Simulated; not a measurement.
# Phonon-limited resistivity of Ac (Fm-3m), part 3 of 4

How good a conductor is Ac (Fm-3m) when only phonons scatter, and how much computing does the answer need?

DFT PBEsol, scalar-relativistic, plane waves, PAW.

So far, coupling constant λ: step 5 (electron–phonon run: q 2×2×2, k 6×6×6, scattering 8×8×8) 1.09. Also resistivity at 300 K (μΩ cm): step 5 29.1.

## 7. Resistivity: Fermi–Dirac smearing of 0.25 eV

A wider smearing, here an electronic temperature near 2,900 K, can hold a lattice whose soft mode comes from sharp features of the Fermi surface; what follows then describes hot electrons.

Contents of input.yaml:

```yaml
crystal:
  lattice:
    - [0.0, 2.6555, 2.6555]
    - [2.6555, 0.0, 2.6555]
    - [2.6555, 2.6555, 0.0]
  atoms:
    - { symbol: Ac, position: [0.0, 0.0, 0.0] }
kpoints:
  mp_grid: { grid: [8, 8, 8] }
hamiltonian:
  xc: pbesol
scf:
  occupations: { method: fermi_dirac, width: 0.25 }
output:
  eigenvalues: true
phonons:
  method: dfpt
  qmesh: [2, 2, 2]
  temperatures: { t_max: 400, t_step: 50 }
  qpath:
    path:
      - [[0.0, 0.0, 0.0], [0.5, 0.0, 0.5], [0.625, 0.25, 0.625]]
      - [[0.375, 0.375, 0.75], [0.0, 0.0, 0.0], [0.5, 0.5, 0.5], [0.5, 0.25, 0.75], [0.5, 0.0, 0.5]]
    npoints: 10
  electrical_resistivity:
    mesh: [12, 12, 12]
    temperatures: [20.0, 50.0, 77.0, 100.0, 150.0, 200.0, 300.0, 400.0]
  superconductivity: { mesh: [12, 12, 12], eliashberg_equations: false }
  masses: [{ species: Ac, mass: 227.028 }]
```

Run with:

```sh
> dft run input.yaml --threads 4 --pin off --max-ram 8192MiB --backend cpu --events-out ev --progress --plain --runs-dir out
```

Numbers of over 12 decimals in the logs are rounded to 6 here.

The program printed:

```text
band count auto-derived: 19 (N_el = 21.0; filled up to band 11; 15 by the electrons, moments and atoms)
[...]
Crystal: 1 atoms, lattice volume = 37.451 Å³
Basis set: ecut = 590 eV, 1243 PW (Γ), exchange–correlation on 72×72×72 points (8 copies of the dense FFT grid, shifted against one another)
Bands: 19, of which v1, the nominal top of the filled ones, is band 11 counted from 1 (10 counted from 0)
Symmetry: 48 space group operations
k-points: 29 of 512
[...]
SCF iter   1: F=—  HF=-15858.518358 eV  |F-HF|=—  |Δ(HF+E_count)|=         —  Δρ=1.22e-2  dr2=8.35e-2  ethr=3.10e-3  ⟨swp⟩=7.8  Hψ=3529  notcnv=0
[...]
SCF iter   9: F=-15858.479604 eV  HF=-15858.479604 eV  |F-HF|=3.64e-12  |Δ(HF+E_count)|=  1.64e-11  Δρ=6.97e-8  dr2=9.68e-13  ethr=1.00e-12  ⟨swp⟩=8.1  Hψ=3150  notcnv=0
SCF 1 converged in 9 iterations: F = -15858.479604 eV  dr2 = 9.68e-13
[...]
SCF iter   1: F=—  HF=-15858.518358 eV  |F-HF|=—  |Δ(HF+E_count)|=         —  Δρ=1.22e-2  dr2=8.35e-2  ethr=3.10e-3  ⟨swp⟩=7.8  Hψ=3529  notcnv=0
[...]
SCF iter   9: F=-15858.479604 eV  HF=-15858.479604 eV  |F-HF|=1.09e-11  |Δ(HF+E_count)|=  1.64e-11  Δρ=6.97e-8  dr2=9.67e-13  ethr=1.00e-12  ⟨swp⟩=3.0  Hψ=1154  notcnv=0
SCF 2 converged in 9 iterations: F = -15858.479604 eV  dr2 = 9.67e-13
[...]
SCF converged after 9 iterations
Free energy (F): -15858.479604 eV
[...]
Internal energy: -15858.206766 eV  (E = F + TS)
E sigma→0 (E₀):  -15858.343185 eV
Entropy (-TS):   -0.272839 eV (-272.839 meV/atom)
Fermi energy:    15.334651 eV
[...]
--- Band table (eV; the first three rows and the last of 29) ---
  k-point 0: bands = [... 7 lower, 1.3087, 1.3087, 11.0439, 17.0335, 17.0335, 17.0335, 17.7611, 19.4681, ... 4 higher]
  k-point 1: bands = [... 7 lower, 1.2655, 1.2655, 11.6558, 16.1895, 17.1900, 17.1900, 18.7361, 18.9323, ... 4 higher]
  k-point 2: bands = [... 7 lower, 1.1638, 1.1638, 12.7199, 16.0608, 17.2183, 17.2183, 18.4453, 18.8190, ... 4 higher]
  k-point 28: bands = [... 7 lower, -0.1555, 0.4472, 14.4461, 16.0430, 16.0430, 17.0351, 20.0038, 20.0038, ... 4 higher]
[...]
ASR residual: 9.044e-4 → 0.000e0 eV/Å²; symmetrization residual: 2.728e-10 eV/Å²
  ASR residual per site (eV/Å²): 9.04e-4
  Γ frequencies (cm⁻¹): 0.00 0.00 0.00
--- Phonons (arbitrary-q DFPT): 3 irreducible q on the 2×2×2 mesh ---
[...]
interpolated dispersion: 62 rows × 3 modes
[...]
--- Electrical resistivity: potentials and phonons of a 2×2×2 supercell ---
[...]
at the Fermi level of each mesh (of a tensor a third of its trace):
[...]
12×12×12                     0.8965              6.5645    1.3830    1.3033           6.522
          6×6×6                     0.7216              6.9049    1.0656    0.9793           6.762
          3×3×3                     0.5210              5.2087    0.8085    1.2463           5.224
  resistivity on the deck's mesh, µΩ·cm:
[...]
20.00     6.8041e-1              no     6.8041e-1     6.8041e-1     6.8041e-1       8.7208e-1         6.9293e-1
     50.00      4.7222e0              no      4.7222e0      4.7222e0      4.7222e0        4.8933e0          4.9818e0
     77.00      8.3932e0              no      8.3932e0      8.3931e0      8.3932e0        8.5116e0          8.9074e0
    100.00      1.1372e1              no      1.1372e1      1.1372e1      1.1372e1        1.1483e1          1.2088e1
    150.00      1.7637e1              no      1.7637e1      1.7637e1      1.7637e1        1.7769e1          1.8768e1
    200.00      2.3770e1              no      2.3770e1      2.3770e1      2.3770e1        2.3937e1          2.5305e1
    300.00      3.5840e1              no      3.5840e1      3.5840e1      3.5840e1        3.6099e1          3.8175e1
    400.00      4.7716e1              no      4.7716e1      4.7716e1      4.7716e1        4.8106e1          5.0845e1
[...]
vibrations of 8 cells: unjudged by the run; compare a larger repeat
[...]
--- Superconductivity: potentials and phonons of a 2×2×2 supercell ---
[...]
mesh         λ    ħω_log (meV)  μ* declared at (meV)
       12×12×12    1.3830           6.522                7.381
          6×6×6    1.0656           6.762                7.610
          3×3×3    0.8085           5.224                6.017
  λ by the species' shares of the modes' patterns: Ac 1.3830
[...]
0.08      8.470         9.406             -             -             -             -              -
      0.10      7.959         8.760             -             -             -             -              -
      0.12      7.448         8.136             -             -             -             -              -
      0.13      7.194         7.831             -             -             -             -              -
      0.14      6.940         7.531             -             -             -             -              -
      0.16      6.435         6.942             -             -             -             -              -
      0.20      5.442         5.813             -             -             -             -              -
[...]
vibrations of 8 cells: unjudged by the run; compare a larger repeat
[...]
```

The job ended after 27 s (4 threads of Arm Neoverse V1, shared host; peak memory 0.86 GiB; 99 s of CPU time).

Numbers from this step:

* zero point energy: 0.01119 eV/cell
* highest frequency, solved or plainly interpolated: 99.51 cm⁻¹
* resistivity at 300 K: 35.84 μΩ cm
* coupling constant λ: 1.383
* density of states at the Fermi level: 0.8965 states/eV a spin and cell
* log mean phonon energy ħω_log: 6.522 meV
* transport coupling constant λ_tr: 1.303, 1.303, 1.303 (xx, yy, zz)
* Drude plasma energy: 6.564, 6.564, 6.564 eV (xx, yy, zz)
* resistivity times mean free path: 6.968, 6.968, 6.968 × 10⁻¹⁶ Ω m² (xx, yy, zz)
* second-moment phonon energy ħω₂: 7.381 meV
* coupling λ by branch: 0.596, 0.476, 0.311 (branches by rank of frequency)

Phonon-limited, linearised Boltzmann equation on a 12x12x12 mesh. The resistivity, along x by temperature:

```
temperature (K)  resistivity, along x (μΩ cm)
             20                         0.680
             50                          4.72
             77                          8.39
            100                          11.4
            150                          17.6
            200                          23.8
            300                          35.8
            400                          47.7
```

By its own test the run is not converged in the mesh. λ = 1.38 and 35.8 μΩ cm at 300 K, against 1.09 and 29.1 in the run with q 2×2×2, k 6×6×6, scattering 8×8×8 (+27.1 % and +23.1 %). N(E_F) moves by +5.5 % and the coupling-weighted phonon energy by -5.8 %; λ goes as N/ω², which would give +18.8 % if the matrix elements stayed. The run's own test puts 32 % between its two finest meshes on the component of the resistivity at 300 K that moves most. By the run's own test λ moves by 23 % between its two finest scattering meshes. A wide smearing, an electronic temperature of thousands of kelvin, holds the lattice stable and may only mask the instability.

## 8. Coupling and resistivity, another input

A variant of the input.

input.yaml, the sections that differ from step 7:

```yaml
kpoints:
  mp_grid: { grid: [6, 6, 6] }
scf:
  occupations: { method: methfessel_paxton, width: 0.2 }
  max_iter: 60
phonons:
  method: dfpt
  qmesh: [2, 2, 2]
  temperatures: { t_max: 400, t_step: 50 }
  qpath:
    path:
      - [[0.0, 0.0, 0.0], [0.5, 0.0, 0.5], [0.625, 0.25, 0.625]]
      - [[0.375, 0.375, 0.75], [0.0, 0.0, 0.0], [0.5, 0.5, 0.5], [0.5, 0.25, 0.75], [0.5, 0.0, 0.5]]
    npoints: 10
  electrical_resistivity: { mesh: [8, 8, 8], temperatures: [0.0, 300.0] }
  electron_occupations: "off"
  masses: [{ species: Ac, mass: 227.028 }]
# crystal, hamiltonian, output: as in step 7
```

The program printed:

```text
Error: invalid value for `phonons.electrical_resistivity.temperatures`: every temperature must be finite and > 0; got 0 K
```

It took 0.01 s on 4 threads; peak memory 0.13 GiB.

The input was rejected at the start.

The program's message: “Error: invalid value for `phonons.electrical_resistivity.temperatures`: every temperature must be finite and > 0; got 0 K”

The change that led to it: T = [0, 300].

## 9. Resistivity: q 4×4×4, k 12×12×12, scattering 16×16×16

The next rung changes the q mesh, which sets the reach of the force constants and couplings; the k mesh of the density and its response; the scattering mesh, which samples the Fermi surface; the phonon self-energy between the q points, now taken in; the smearing.

input.yaml, the sections that differ from step 8:

```yaml
kpoints:
  mp_grid: { grid: [12, 12, 12] }
scf:
  occupations: { method: methfessel_paxton, width: 0.2 }
phonons:
  method: dfpt
  qmesh: [4, 4, 4]
  temperatures: { t_max: 400, t_step: 50 }
  qpath:
    path:
      - [[0.0, 0.0, 0.0], [0.5, 0.0, 0.5], [0.625, 0.25, 0.625]]
      - [[0.375, 0.375, 0.75], [0.0, 0.0, 0.0], [0.5, 0.5, 0.5], [0.5, 0.25, 0.75], [0.5, 0.0, 0.5]]
    npoints: 10
  electrical_resistivity:
    mesh: [16, 16, 16]
    temperatures: [20.0, 50.0, 77.0, 100.0, 150.0, 200.0, 300.0, 400.0]
  superconductivity: { mesh: [16, 16, 16] }
  masses: [{ species: Ac, mass: 227.028 }]
# crystal, hamiltonian, output: as in step 8
```

The program printed:

```text
[...]
Crystal: 1 atoms, lattice volume = 37.451 Å³
Basis set: ecut = 590 eV, 1243 PW (Γ), exchange–correlation on 72×72×72 points (8 copies of the dense FFT grid, shifted against one another)
Bands: 15, of which v1, the nominal top of the filled ones, is band 11 counted from 1 (10 counted from 0)
Symmetry: 48 space group operations
k-points: 72 of 1728
[...]
SCF iter   1: F=—  HF=-15858.370156 eV  |F-HF|=—  |Δ(HF+E_count)|=         —  Δρ=1.25e-2  dr2=8.70e-2  ethr=3.10e-3  ⟨swp⟩=7.6  Hψ=7004  notcnv=0
[...]
SCF iter   9: F=-15858.329816 eV  HF=-15858.329816 eV  |F-HF|=0.00e0  |Δ(HF+E_count)|=  1.46e-11  S|Δr|=    0.00e0  Δρ=5.31e-8  dr2=9.61e-13  ethr=1.00e-12  ⟨swp⟩=7.6  Hψ=6343  notcnv=0
SCF 1 converged in 9 iterations: F = -15858.329816 eV  dr2 = 9.61e-13
[...]
SCF iter   1: F=—  HF=-15858.370156 eV  |F-HF|=—  |Δ(HF+E_count)|=         —  Δρ=1.25e-2  dr2=8.70e-2  ethr=3.10e-3  ⟨swp⟩=7.6  Hψ=7004  notcnv=0
[...]
SCF iter   9: F=-15858.329816 eV  HF=-15858.329816 eV  |F-HF|=3.64e-12  |Δ(HF+E_count)|=  1.46e-11  S|Δr|=    0.00e0  Δρ=5.30e-8  dr2=9.58e-13  ethr=1.00e-12  ⟨swp⟩=2.9  Hψ=2322  notcnv=0
SCF 2 converged in 9 iterations: F = -15858.329816 eV  dr2 = 9.58e-13
[...]
SCF converged after 9 iterations
[...]
Free energy (F): -15858.329816 eV
[...]
Internal energy: -15858.330128 eV  (E = F + TS)
E sigma→0 (E₀):  -15858.329894 eV
Entropy (-TS):   0.000312 eV (0.312 meV/atom)
Fermi energy:    15.347345 eV
[...]
--- Band table (eV; the first three rows and the last of 72) ---
  k-point 0: bands = [... 7 lower, 1.3037, 1.3037, 11.0435, 17.0344, 17.0344, 17.0344, 17.7616, 19.4625]
  k-point 1: bands = [... 7 lower, 1.2839, 1.2839, 11.3323, 16.4880, 17.1128, 17.1128, 18.4113, 19.1411]
  k-point 2: bands = [... 7 lower, 1.2305, 1.2305, 12.0385, 15.9889, 17.2574, 17.2574, 18.7613, 18.7782]
  k-point 71: bands = [... 7 lower, -0.1592, 0.4428, 14.4422, 16.0444, 16.0444, 17.0333, 19.9989, 19.9989]
[...]
ASR residual: 9.702e-5 → 0.000e0 eV/Å²; symmetrization residual: 2.243e-10 eV/Å²
  ASR residual per site (eV/Å²): 9.70e-5
  Γ frequencies (cm⁻¹): 0.00 0.00 0.00
--- Phonons (arbitrary-q DFPT): 8 irreducible q on the 4×4×4 mesh ---
[...]
interpolated dispersion: 62 rows × 3 modes
[...]
--- Electrical resistivity: potentials and phonons of a 4×4×4 supercell ---
[...]
at the Fermi level of each mesh (of a tensor a third of its trace):
[...]
16×16×16                     0.9221              6.5970    1.6949    1.5743           6.210
          8×8×8                     0.8474              6.5517    1.5287    1.4538           6.121
          4×4×4                     0.8375              5.7989    1.7443    2.2194           5.436
  resistivity on the deck's mesh, µΩ·cm:
[...]
20.00     8.8076e-1             yes     8.8076e-1     8.8076e-1     8.8076e-1        1.1131e0         9.0854e-1
     50.00      5.8634e0              no      5.8634e0      5.8634e0      5.8634e0        6.0319e0          6.2634e0
     77.00      1.0203e1              no      1.0203e1      1.0203e1      1.0203e1        1.0322e1          1.0939e1
    100.00      1.3719e1              no      1.3719e1      1.3719e1      1.3719e1        1.3838e1          1.4723e1
    150.00      2.1106e1              no      2.1106e1      2.1106e1      2.1106e1        2.1264e1          2.2669e1
    200.00      2.8309e1              no      2.8309e1      2.8309e1      2.8309e1        2.8527e1          3.0423e1
    300.00      4.2419e1              no      4.2419e1      4.2419e1      4.2419e1        4.2790e1          4.5626e1
    400.00      5.6254e1              no      5.6254e1      5.6254e1      5.6254e1        5.6835e1          6.0547e1
[...]
vibrations of 64 cells: unjudged by the run; compare a larger repeat
[...]
at the force constants' own smearing the fine mesh and the k-points of their solves give squared frequencies that differ by 19.6 % of the larger at the most, at (0.25, -0.5, -0.25)
--- Superconductivity: potentials and phonons of a 4×4×4 supercell ---
           mesh         λ    ħω_log (meV)  μ* declared at (meV)
       16×16×16    1.6949           6.210                6.697
          8×8×8    1.5287           6.121                6.633
          4×4×4    1.7443           5.436                6.249
  λ by the species' shares of the modes' patterns: Ac 1.6949
  with the Fermi level up to 12.3 meV (the hardest mode) off, states and modes as they are: density of states 0.9103 to 0.9345 /eV of one spin and cell, λ 1.6732 to 1.7166
[...]
0.08      9.626        10.936        10.899        10.898        10.930        10.925         10.928
      0.10      9.153        10.296        10.199        10.198        10.229        10.225         10.228
      0.12      8.678         9.678         9.515         9.514         9.545         9.542          9.544
      0.13      8.440         9.376         9.179         9.179         9.210         9.206          9.208
      0.14      8.202         9.078         8.848         8.848         8.878         8.875          8.877
      0.16      7.727         8.493         8.199         8.199         8.228         8.226          8.227
      0.20      6.778         7.365         6.955         6.955         6.984         6.982          6.983
  isotope coefficients −∂ln Tc/∂ln M under μ* = 0.13, the force constants as they are, of the isotropic transitions restricted to the Fermi surface and over the full bandwidth: Ac 0.469 and 0.469
  gaps at the Fermi level over the full bandwidth under μ* = 0.1, 2.556 K: 1.705 to 2.125 meV
[...]
not converged in the mesh (λ, the transition temperature): between neighbouring meshes, the two finest first, λ moves by 9.81 % and 14.10 % and the anisotropic transition temperature over the full bandwidth at μ* = 0.13 by 11.44 % and 3.41 %; converged means that the two finest part by at most 2.00 % and 5.00 %
  vibrations of 64 cells: unjudged by the run; compare a larger repeat
[...]
```

Elapsed: 7.3 min, on 4 threads; peak memory 5.8 GiB.

This step gave:

| Quantity | Value |
| --- | --- |
| zero point energy | 0.01045 eV/cell |
| highest frequency, solved or plainly interpolated | 98.53 cm⁻¹ |
| Debye temperature (second moment) | 108 K |
| resistivity at 300 K | 42.42 μΩ cm |
| coupling constant λ | 1.695 |
| density of states at the Fermi level | 0.9221 states/eV a spin and cell |
| log mean phonon energy ħω_log | 6.21 meV |
| transport coupling constant λ_tr | 1.574, 1.574, 1.574 (xx, yy, zz) |
| Drude plasma energy | 6.597, 6.597, 6.597 eV (xx, yy, zz) |
| resistivity times mean free path | 6.977, 6.977, 6.977 × 10⁻¹⁶ Ω m² (xx, yy, zz) |
| second-moment phonon energy ħω₂ | 6.697 meV |
| coupling λ by branch | 0.694, 0.624, 0.377 (branches by rank of frequency) |

Solved on the 4×4×4 mesh alone; all other wavevectors are interpolated. The phonon branches at the labelled points (cm⁻¹):

```
    point  branch 1  branch 2  branch 3
        Γ         0         0         0
  halfway        51        51        57
        X        63        63        98
  halfway        60        64        92
        U        52        65        78
jump to K        52        65        78
  halfway        35        59        63
        Γ         0         0         0
  halfway        32        32        67
        L        23        23        81
  halfway        45        50        73
        W        66        66        67
  halfway        60        65        86
        X        63        63        98
```

The phonon branches as a text plot (rows in cm⁻¹):

```
     96 |           ***                                        **
     92 |              *
     88 |         **    *                                     *
     84 |
     80 |        *       **                    *****         *
     76 |                                     *     **      *
     72 |                  **                *        **
     68 |       *            ***            *           *****
     64 |           *********** *                        * * ****
     60 |         **   *       **                       *   ***
     55 |      ***      **       *         *           **
     51 |      *          *                           **
     47 |    **            **     **      *
     43 |                    **   **                 **
     39 |   *                  *                    **
     35 |   *                   *   *        *
     31 |                        *  *    * ** *    **
     27 |  *                                   *  **
     23 |  *                      **      *     ***
     18 |                            *
     14 | *                         **  **
     10 | *                             *
      6 |                            *
      2 |*                            **
         Γ           X  U|K            Γ         L        W     X
```

The Eliashberg function α²F has structure finer than the step of the table below, so its rows give means over 0.5 meV, whole bins alone (the curve runs from 0.048 to 12.2 meV). Peaks (meV: height): α²F 7.15: 1.92, 9.07: 1.35; α²F tr 7.15: 1.61, 9.07: 1.22.

The Eliashberg function α²F by phonon energy; means over each step:

```
phonon energy (meV)      α²F   α²F tr
                0.5   1.6e-5   3.0e-6
                1.0   3.8e-4   2.0e-4
                1.5  0.00211  0.00134
                2.0  0.00510  0.00422
                2.5   0.0122   0.0113
                3.0   0.0444   0.0473
                3.5    0.199    0.208
                4.0    0.456    0.451
                4.5    0.550    0.553
                5.0    0.651    0.653
                5.5    0.815    0.790
                6.0    0.852    0.812
                6.5     1.10    0.999
                7.0     1.77     1.50
                7.5     1.24     1.06
                8.0    0.615    0.549
                8.5    0.700    0.633
                9.0     1.08    0.982
                9.5    0.560    0.529
               10.0    0.210    0.200
               10.5   0.0700   0.0582
               11.0   0.0396   0.0328
               11.5   0.0204   0.0177
```

Resistivity, by row:

```
T (K)  ρ_xx (μΩ cm)    ρ_yy    ρ_zz  ρ by Ziman's lowest order, mean  ρ by relaxation times, mean  within 2 % of the coarser mesh
   20        0.8808  0.8808  0.8808                            1.113                       0.9085                             yes
   50         5.863   5.863   5.863                            6.032                        6.263                              no
   77          10.2    10.2    10.2                            10.32                        10.94                              no
  100         13.72   13.72   13.72                            13.84                        14.72                              no
  150         21.11   21.11   21.11                            21.26                        22.67                              no
  200         28.31   28.31   28.31                            28.53                        30.42                              no
  300         42.42   42.42   42.42                            42.79                        45.63                              no
  400         56.25   56.25   56.25                            56.83                        60.55                              no
```

[end of part 3 of 4]

[Logs are printed without paths, hosts, clocks, repeated set-up lines and the standing remarks that a program may print on its own settings, such as how far it seeks lower states.]

[Hosts, paths, dates, database ids (printed as entryN), source tags and the programs' standing remarks are cut or masked in the printed files.]
